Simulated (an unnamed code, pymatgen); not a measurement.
# Powder indexing, worked

Radiation: Cu Kα (mean) X-rays, λ = 1.54184 Å. One phase. It contains Pb and Fe.

Simulated with pymatgen: kinematic powder X-ray diffraction, neutral independent atoms without anomalous dispersion, Lorentz-polarisation factor of an unpolarised beam without monochromator; isotropic B of 0.4 Å² (Pb) and 0.42 Å² (Fe). Listed are lines of intensity 0.1 or more between 10° and 150°.

```
 2θ (°)      I
 25.595   36.6
 29.638   19.2
 42.411  100.0
 50.193   18.8
 52.591    5.5
 61.532   15.4
 67.757    7.8
 69.768    7.2
 77.585   29.7
 83.289    6.1
 92.675    9.6
 98.326    7.0
100.225    4.3
107.960   16.2
113.984    3.4
116.052    3.5
124.751    5.7
131.924    8.4
134.495    4.4
146.272   51.0
```

Q: What are the crystal system, the lattice parameters and the possible space groups?

Take 1/d² = (2 sin θ/λ)² for each line. The values are whole multiples N of one number, 0.027518 Å⁻², so the metric is cubic with N = h² + k² + l².

| 2θ (°) | 1/d² (Å⁻²) | N | hkl | a = d√N (Å) |
| --- | --- | --- | --- | --- |
| 25.595 | 0.08256 | 3 | 111 | 6.0282 |
| 29.638 | 0.11007 | 4 | 200 | 6.0283 |
| 42.411 | 0.22015 | 8 | 220 | 6.0282 |
| 50.193 | 0.30270 | 11 | 311 | 6.0283 |
| 52.591 | 0.33021 | 12 | 222 | 6.0283 |
| 61.532 | 0.44028 | 16 | 400 | 6.0283 |
| 67.757 | 0.52284 | 19 | 331 | 6.0283 |
| 69.768 | 0.55036 | 20 | 420 | 6.0283 |
| 77.585 | 0.66043 | 24 | 422 | 6.0283 |
| 83.289 | 0.74299 | 27 | 511, 333 | 6.0283 |
| 92.675 | 0.88056 | 32 | 440 | 6.0283 |
| 98.326 | 0.96313 | 35 | 531 | 6.0283 |
| 100.225 | 0.99064 | 36 | 442, 600 | 6.0283 |
| 107.960 | 1.10072 | 40 | 620 | 6.0283 |
| 113.984 | 1.18327 | 43 | 533 | 6.0283 |
| 116.052 | 1.21079 | 44 | 622 | 6.0283 |
| 124.751 | 1.32085 | 48 | 444 | 6.0283 |
| 131.924 | 1.40341 | 51 | 551, 711 | 6.0283 |
| 134.495 | 1.43092 | 52 | 640 | 6.0283 |
| 146.272 | 1.54100 | 56 | 642 | 6.0283 |

Cell: a = 6.0283 Å; volume 219.1 Å³.

All indices obey h, k, l all odd or all even, so the lattice is face-centred (F). The space group sets no further condition on zones or rows. Absences alone leave F23, Fm-3, F432, F-43m and Fm-3m; intensities must choose among them.

The lines alone don't give the cell's content. In the model, 4 formula units of Fe3Pb fill the cell, 13.7 Å³ a site, density 11.36 g/cm³.

Structure used (Fe3Pb, Fm-3m (no. 225)):

```
site  atom    x    y    z
  4a    Pb    0    0    0
  8c    Fe  1/4  1/4  3/4
  4b    Fe  1/2    0    0
```

The structure is made up (other elements in a known structure type) and was relaxed with DFT (PBEsol) in that symmetry; it need not be stable.

Measured cost of the runs behind these results (Fe3Pb), all on 4 threads of Intel Xeon at 2.60GHz (Ice Lake), shared host:

| program | run | level | atoms | k-mesh | cutoff | wall time |
| --- | --- | --- | --- | --- | --- | --- |
| pymatgen | X-ray powder pattern | – | – | – | – | 1.4 s |
| unnamed code | cell relaxation | PBEsol, spin-polarised | 4 | 7×7×7 | 420 eV | 12 s |

[Logs are printed without paths, hosts, clocks, repeated set-up lines and the standing remarks that a program may print on its own settings, such as how far it seeks lower states.]

[A formula made up here can match a known compound.]
